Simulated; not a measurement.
**A ladder of settings on generalised stacking fault on (111) (shuffle set) of a GaAs-GaSb solid solution (48 atoms)**

One fixed geometry of generalised stacking fault on (111) (shuffle set) of a GaAs-GaSb solid solution (48 atoms) is solved on a ladder of settings. A setting counts as converged where the r.m.s. difference of forces stays under 1 % of the r.m.s. force.

Calculated with an electronic-structure code; Kohn-Sham DFT, PBE, PAW (set soft_2), plane waves.

Most raw output is cut from this account.

### 1. Set-up

The cell holds 48 atoms: 24 Ga, 10 Sb and 14 As. Cell: a = 8.267 Å, b = 7.159 Å, c = 20.322 Å, α = 90.0°, β = 85.1°, γ = 90.0°. It derives from GaAs and GaSb. Zinc-blende GaAs lattice (a = 5.8453 Å, the value set for the mixture), cell with z along [111], 2 x 1 x 2 periods; the third cell vector is tilted by 0.417 of 1/2[1-10] and lengthened by 0 Å, so the cell holds one fault (shuffle set); displaced by a Gaussian of 0.01 Å; 10 of 24 As sites given to Sb at random (lattice constant by Vegard's rule between GaAs and GaSb).

Limits known from the start: The host structure and its lattice constant were typed by rule, without a check against the phase diagram. No spin–orbit coupling is included, so levels derived from the heavy atoms are approximate.

### 2. Plane-wave single point

The first run fixes the reference, at a cutoff of 420 eV.

input.yaml reads:

```yaml
crystal:
  lattice:
    - [8.2665, 0.0, 0.0]
    - [0.0, 7.159, 0.0]
    - [1.72216, 0.0, 20.24871]
  atoms:
    - { symbol: Ga, position: [0.55639, 0.49949, 0.93768] }
    - { symbol: Sb, position: [0.73635, 0.4992, 0.06321] }
    - { symbol: Ga, position: [0.72826, 0.83, 0.10396] }
    - { symbol: As, position: [0.70092, 0.83388, 0.2295] }
    - { symbol: Ga, position: [0.05563, 0.49954, 0.93758] }
    - { symbol: As, position: [0.23787, 0.4992, 0.06177] }
    - { symbol: Ga, position: [0.22852, 0.82928, 0.10454] }
    - { symbol: As, position: [0.20231, 0.834, 0.22878] }
[... 36 atom lines left out ...]
    - { symbol: Ga, position: [0.84154, 0.66722, 0.77169] }
    - { symbol: As, position: [0.81098, 0.66543, 0.89609] }
    - { symbol: Ga, position: [0.0891, 0.16662, 0.77061] }
    - { symbol: Sb, position: [0.06514, 0.16416, 0.8957] }
kpoints:
  mp_grid: { grid: [2, 2, 1] }
hamiltonian:
  xc: pbe
scf:
  occupations: { method: fermi_dirac, width: 0.025 }
output:
  forces: true
  stress: true
  populations: intrinsic
  dos:
    method: { smearing: { sigma: 0.15 } }
    de: 0.1
    projected: { site_lists: { As: [As], Ga: [Ga], Sb: [Sb] } }
  eigenvalues: true
  bader: true
  write_density: true
  write_potential: true
  volumetric_format: npy
```

Started as:

```console
$ dft run input.yaml --threads 4 --pin off --max-ram 8192MiB --backend cpu --events-out ev --progress --plain --runs-dir out
```

Elapsed: 3.7 min, on 4 threads of Arm Neoverse V2, shared host; peak memory 5.3 GiB; 15 min of CPU time.

The program notes that it cut back its work space to fit the memory limit.

The run gave:

| Item | Value |
| --- | --- |
| free energy | -223628.3397 eV |
| free energy per atom | -4658.9237 eV/atom |
| SCF cycles | 9 |
| pressure | 3.435 GPa |
| r.m.s. force component | 0.5541 eV/Å |
| longest force | 1.638 eV/Å |
| Fermi energy | 8.035 eV |
| levels partly filled by over 2 per cent | 6 |

The r.m.s. force component of 0.55 eV/Å and the pressure of 3.4 GPa set the scale for the differences below.

### 3. Γ point alone

Dropping to Γ tests how far the cell itself samples the zone.

input.yaml, the sections that differ from step 2:

```yaml
kpoints:
  mp_grid: { grid: [1, 1, 1] }
output:
  forces: true
  stress: true
  populations: true
  dos:
    method: { smearing: { sigma: 0.15 } }
    de: 0.1
    projected: { site_lists: { As: [As], Ga: [Ga], Sb: [Sb] } }
  eigenvalues: true
# crystal, hamiltonian, scf: as in step 2
```

Run time: 19 s. Hardware: 4 threads; peak memory 1.7 GiB.

Forces differ from the reference by 154 meV/Å r.m.s., 28 % of their size, far over a tolerance of 1 %; the energy by +239 meV/atom and the pressure by +1.7 GPa. The setting is coarser than the default on purpose.

### 4. Functional r2SCAN (500 eV)

The meta-GGA r2SCAN uses the kinetic energy density as well as the density and its gradient. Besides, the cutoff goes from 420 to 500 eV.

This step: Kohn-Sham DFT, r2SCAN, PAW (set soft_2), plane waves.

input.yaml, the sections that differ from step 3:

```yaml
kpoints:
  mp_grid: { grid: [2, 2, 1] }
hamiltonian:
  xc: r2scan
output:
  forces: true
  stress: true
  populations: true
  dos:
    method: { smearing: { sigma: 0.08 } }
    de: 0.1
    projected: { site_lists: { As: [As], Ga: [Ga], Sb: [Sb] } }
  eigenvalues: true
# crystal, scf: as in step 3
```

The job ended after 2.6 min (4 threads; peak memory 6 GiB).

Forces differ from the reference by 50 meV/Å r.m.s., 9.1 % of their size; the pressure by -2.4 GPa.

### 5. Cutoff 600 eV

The basis is enlarged, to see how much basis error the reference still holds. It goes from 420 to 600 eV.

This step: Kohn-Sham DFT, PBE, PAW (set soft_2), plane waves.

input.yaml, the sections that differ from step 4:

```yaml
hamiltonian:
  xc: pbe
output:
  forces: true
  stress: true
  populations: true
  dos:
    method: { smearing: { sigma: 0.15 } }
    de: 0.1
    projected: { site_lists: { As: [As], Ga: [Ga], Sb: [Sb] } }
  eigenvalues: true
basis:
  ecutwfc: "600 eV"
# crystal, kpoints, scf: as in step 4
```

Elapsed: 2.4 min, on 4 threads; peak memory 6.3 GiB.

Forces differ from the reference by 0.088 meV/Å r.m.s., 0.016 % of their size, well within a tolerance of 1 %; the energy by -1.3 meV/atom.

### 6. Cutoff 200 eV

A lower cutoff means fewer plane waves; the question is what that does to the forces. It goes from 420 to 200 eV.

input.yaml, as its differences from that of step 5:

```diff
@@ -18,3 +18,3 @@
   dos:
-    method: { smearing: { sigma: 0.15 } }
+    method: { smearing: { sigma: 0.08 } }
     de: 0.1
@@ -23,2 +23,2 @@
 basis:
-  ecutwfc: "600 eV"
+  ecutwfc: "200 eV"
```

The job ended after 35 s (4 threads; peak memory 3.1 GiB).

The program notes that the cutoff lies under the one recommended for these potentials.

Forces differ from the reference by 84 meV/Å r.m.s., 15 % of their size, far over a tolerance of 1 %; the energy by +7625 meV/atom and the pressure by +0.037 GPa. The setting is coarser than the default on purpose.

### 7. Support functions medium

With localised support functions most steps grow linearly with size, though the diagonalisation grows faster unless the density matrix is cut; this run measures error and cost at this size. The level medium gives here a grid of 48×36×90 points and a radius of 4.37 Å.

This step: Kohn-Sham DFT, PBE, PAW (set soft_2), localised support functions (medium).

input.yaml, the sections that differ from step 6:

```yaml
scf:
  occupations: { method: fermi_dirac, width: 0.025 }
  eigensolver: { kind: { support_functions: { accuracy: medium } } }
  mixing: { beta: 0.4 }
  max_iter: 150
output:
  forces: true
  stress: true
# crystal, kpoints, hamiltonian: as in step 6
# basis: removed
```

It took 3.9 min on 4 threads; peak memory 2.6 GiB; 15 min of CPU time.

The program notes that the band table was not solved further than the SCF left it, the correction for the support functions is uncertain and it switched symmetry off.

Keys that differ from the reference: support_functions.accuracy = "medium", scf.max_iter = 150 and scf.mixing.beta = 0.4.

Forces differ from the reference by 0.44 meV/Å r.m.s., 0.079 % of their size, well within a tolerance of 1 %; the energy by -1.5 meV/atom.

### 8. RPW86 exchange with PBE correlation+rVV10

The model changes to rPW86 exchange with PBE correlation+rVV10: the semilocal functional is swapped along with the treatment of dispersion, so the differences belong to both.

This step: Kohn-Sham DFT, rPW86 exchange with PBE correlation+rVV10, PAW (set soft_2), plane waves.

input.yaml, the sections that differ from step 7:

```yaml
hamiltonian:
  xc: { exchange: rpw86, correlation: pbe }
  dispersion: rvv10
scf:
  occupations: { method: fermi_dirac, width: 0.025 }
output:
  forces: true
  stress: true
  populations: true
  dos:
    method: { smearing: { sigma: 0.15 } }
    de: 0.1
    projected: { site_lists: { As: [As], Ga: [Ga], Sb: [Sb] } }
  eigenvalues: true
# crystal, kpoints: as in step 7
```

Elapsed: 99 s, on 4 threads; peak memory 5.8 GiB; 6.5 min of CPU time.

Keys that differ from the reference: hamiltonian.dispersion = "rvv10", hamiltonian.xc removed, hamiltonian.xc.correlation = "pbe" and hamiltonian.xc.exchange = "rpw86".

Forces differ from the reference by 20 meV/Å r.m.s., 3.6 % of their size; the pressure by +1.3 GPa.

### 9. What each setting buys

Differences are against the plane-wave reference (Kohn-Sham DFT, PBE, PAW (set soft_2), plane waves), whose r.m.s. force component is 0.554 eV/Å. Energies are set beside the reference only for runs with its functional, potentials and electron count. The program adds a Pulay correction for the finite basis to its stress, so pressure follows the cutoff otherwise than in a code without one. Times are for 4 threads of Arm Neoverse V2, shared host. The reference's time includes Bader charges, the DOS and grids, which some other runs skip.

```csv
run,"Δ force, r.m.s. (meV/Å)",share of r.m.s. force (%),Δ energy (meV/atom),Δ pressure (GPa),cycles,time,host memory (GiB)
reference,-,-,-,-,9,3.7 min,5.3
Γ point alone,154,27.9,239,1.75,12,19 s,1.7
functional r2SCAN (500 eV),50.3,9.08,-,-2.44,10,2.6 min,6.0
cutoff 600 eV,0.088,0.016,-1.34,-9.0e-4,9,2.4 min,6.3
cutoff 200 eV,83.7,15.1,7625,0.0366,11,35 s,3.1
support functions medium,0.436,0.0786,-1.50,0.0039,20,3.9 min,2.6
rPW86 exchange with PBE correlation+rVV10,19.8,3.58,-,1.27,11,99 s,5.8
```

### 10. The reference in detail

With the settings judged, the reference run is read for its physics.

Neighbours are counted within 2.83 Å (Ga-As), 3.05 Å (Ga-Sb), cutoffs set anew for this text.

Length of the force by element and coordination:

```csv
element,coordination,atoms,mean length of the force (eV/Å),spread,least,most
As,all,14,0.270,0.191,0.0639,0.730
As,3,2,0.669,0.0609,0.609,0.730
As,4,12,0.203,0.105,0.0639,0.419
Ga,all,24,1.21,0.354,0.110,1.64
Ga,3,3,1.30,0.212,0.996,1.46
Ga,4,21,1.20,0.368,0.110,1.64
Sb,all,10,0.498,0.424,0.134,1.49
Sb,3,1,1.49,0,1.49,1.49
Sb,4,9,0.388,0.279,0.134,1.13
```

Intrinsic-atomic-orbital charges by element and coordination:

```
element  coordination  atoms  mean charge (e)  spread    least     most
     As           all     14          -0.0406  0.0332   -0.125  -0.0079
     As             3      2           -0.120   0.005   -0.125   -0.115
     As             4     12          -0.0274  0.0069  -0.0357  -0.0079
     Ga           all     24           -0.131  0.0851   -0.276   0.0272
     Ga             3      3           -0.183  0.0525   -0.256   -0.135
     Ga             4     21           -0.123  0.0863   -0.276   0.0272
     Sb           all     10            0.371  0.0489    0.267    0.425
     Sb             3      1            0.292       0    0.292    0.292
     Sb             4      9            0.380  0.0435    0.267    0.425
```

Bader charges by element and coordination:

| element | coordination | atoms | mean Bader charge (e) | spread | least | most |
| --- | --- | --- | --- | --- | --- | --- |
| As | all | 14 | -0.664 | 0.0137 | -0.688 | -0.629 |
| As | 3 | 2 | -0.681 | 0.0069 | -0.688 | -0.674 |
| As | 4 | 12 | -0.661 | 0.0124 | -0.675 | -0.629 |
| Ga | all | 24 | 0.508 | 0.0817 | 0.357 | 0.655 |
| Ga | 3 | 3 | 0.417 | 0.0427 | 0.357 | 0.453 |
| Ga | 4 | 21 | 0.521 | 0.0775 | 0.394 | 0.655 |
| Sb | all | 10 | -0.290 | 0.0365 | -0.352 | -0.233 |
| Sb | 3 | 1 | -0.339 | 0 | -0.339 | -0.339 |
| Sb | 4 | 9 | -0.284 | 0.0344 | -0.352 | -0.233 |

Density of states as counts of states in windows of 1 eV (from the Fermi level), total and the larger projections:

| from (eV) | to (eV) | total | Ga p | As p | Sb p | Ga s | Sb s | As s |
| --- | --- | --- | --- | --- | --- | --- | --- | --- |
| -14 | -13 | 0.0 | 0.0 | 0.0 | 0.0 | 0.0 | 0.0 | 0.0 |
| -13 | -12 | 1.0 | 0.1 | 0.0 | 0.0 | 0.3 | 0.2 | 0.4 |
| -12 | -11 | 12.4 | 2.2 | 0.2 | 0.3 | 2.7 | 1.4 | 5.4 |
| -11 | -10 | 23.5 | 5.1 | 0.3 | 0.3 | 2.8 | 3.9 | 10.4 |
| -10 | -9 | 11.0 | 2.7 | 0.2 | 0.1 | 0.9 | 5.1 | 1.7 |
| -9 | -8 | 0.1 | 0.0 | 0.0 | 0.0 | 0.0 | 0.0 | 0.0 |
| -8 | -7 | 1.5 | 0.1 | 0.2 | 0.4 | 0.7 | 0.0 | 0.0 |
| -7 | -6 | 24.1 | 1.8 | 5.0 | 4.7 | 11.2 | 0.5 | 0.7 |
| -6 | -5 | 11.6 | 1.2 | 2.7 | 1.9 | 4.3 | 0.7 | 0.7 |
| -5 | -4 | 6.9 | 1.0 | 1.6 | 1.3 | 1.9 | 0.5 | 0.4 |
| -4 | -3 | 25.5 | 8.8 | 8.1 | 5.9 | 1.6 | 0.4 | 0.5 |
| -3 | -2 | 31.6 | 10.9 | 12.2 | 6.8 | 0.9 | 0.3 | 0.2 |
| -2 | -1 | 29.1 | 8.9 | 12.3 | 6.9 | 0.5 | 0.1 | 0.1 |
| -1 | 0 | 14.1 | 3.3 | 6.0 | 3.6 | 0.6 | 0.2 | 0.2 |
| 0 | 1 | 7.6 | 2.4 | 1.3 | 1.1 | 1.7 | 0.3 | 0.5 |
| 1 | 2 | 16.6 | 5.2 | 2.6 | 2.0 | 3.6 | 0.7 | 1.2 |
| 2 | 3 | 27.5 | 8.2 | 5.3 | 3.3 | 5.5 | 1.2 | 1.5 |
| 3 | 4 | 26.7 | 13.6 | 3.8 | 2.4 | 2.0 | 0.9 | 0.8 |
| 4 | 5 | 34.3 | 16.3 | 5.3 | 3.7 | 1.9 | 0.7 | 0.6 |

Between -26 and -14 eV lie 240 more states.

The stored curve holds about 432 of the 672 electrons; the rest, give or take the few that broadening carries across the Fermi level, lie in deeper levels below its range.

The levels nearest the highest filled one (over half full), pooled over k-points and spins:

```
level less the highest filled one (eV)  occupation
                                -0.149        2.00
                                -0.112        1.99
                               -0.0897        1.98
                               -0.0343        1.86
                               -0.0174        1.75
                                     0        1.55
                                0.0526       0.592
                                0.0849       0.207
                                 0.117       0.063
                                 0.225       0.001
                                 0.546           0
                                 0.558           0
```

Valence density in the ca plane at fractional y = 0.000, with atoms of Ga and As and Sb within 0.2 Å of it. It is the smooth field of the valence electrons, not physical close to the nuclei.

Ten steps, logarithmic in the rise over the least value, from '0' (0 e/Å³) to '9' (34 e/Å³), each cell a mean:
```
13687420000000000000001465211234321000000000
12355310000000000000002699411257741000000000
11122110000000000000001588411368852000000000
00011100000000000000001243211246631000000000
00000000000001100000001111100123321000000000
00000000000011110000001110000011111000000000
00000000000011110000011100000000110000000100
00011000000011110000011100000000000000001111
01122100000000000000001100000000000000011111
12454210000000000000001110000000000000001111
12688410000000000000001121100011110000000111
12688410000000000000001465211134321000000000
11355310000000000000002699411268741000000000
01122110000000000000001587311369851000000000
00011100000000000000001233211246631000000000
00000000000001100000001111000123321000000000
00000000000011110000001100000001110000000000
00000000000011110000001100000000000000000000
00111100000011110000001100000000000000001111
01222110000000000000001100000000000000001111
12454210000000000000000110000000110000001111
13687410000000000000001121100111111000000010
```
Columns run along c (16.0 Å, from fractional 0.00 to 0.79 of the cell), rows up along a (8.3 Å). Atoms in or near the plane, at fractional coordinates: As at (0.06, 0.49), Sb at (0.06, 0.99), Ga at (0.44, 0.41), As at (0.56, 0.38), Ga at (0.44, 0.91), Sb at (0.56, 0.88).

Electrostatic potential energy in the ca plane at fractional y = 0.000, with atoms of Ga and As and Sb within 0.2 Å of it. With pseudopotentials it is smooth inside the atoms' cores, unlike the true potential.

Ten even steps from '0' (-16 eV) to '9' (12 eV), each cell a mean:
```
61000037999999999999984000267400026899999999
74000058999999999999972000056100004899999999
87422479999999999999983000055100002799999999
88877789999999999999986311377300003799999999
89988889999988889999988766788631136899999999
89998888999888788999887788899876678899999999
99998888999887778899876789999998888899988888
99888889999988888999876789999999888899887777
97545789999999889999887788999999888899876667
84354379999999999999988778899998888899887677
73799358999999999999987434689876688999988888
83699458999999999999984000278523248999999999
85355269999999999999972000057369835899999999
98644689999999999999984000157379944899999999
89988899999999999999986311378437725899999999
89998889999988889999998766789753347999999999
89998888999887788999988888999987788999999999
99988888999887778899988899999999888899999889
98877889999988888999988899999999888899998888
86323689999998889999988899999999887899988777
72000168999999999999998888899988888899998877
61000038999999999999987434688754578999999888
```
Columns run along c (16.0 Å, from fractional 0.00 to 0.79 of the cell; values clipped at the 3rd and 97th percentile), rows up along a (8.3 Å). Atoms in or near the plane, at fractional coordinates: As at (0.06, 0.49), Sb at (0.06, 0.99), Ga at (0.44, 0.41), As at (0.56, 0.38), Ga at (0.44, 0.91), Sb at (0.56, 0.88).

Mean intrinsic-atomic-orbital charges: As -0.04, Ga -0.13, Sb +0.37 e. Charges this small depend on the projection, at times even in sign. Mean Bader charges: As -0.66, Ga +0.51, Sb -0.29 e.

[end of part 1 of 2]

[Logs are printed without paths, hosts, clocks, repeated set-up lines and the standing remarks that a program may print on its own settings, such as how far it seeks lower states.]

[Hosts, paths, dates, database ids (printed as entryN), source tags and the programs' standing remarks are cut or masked in the printed files.]
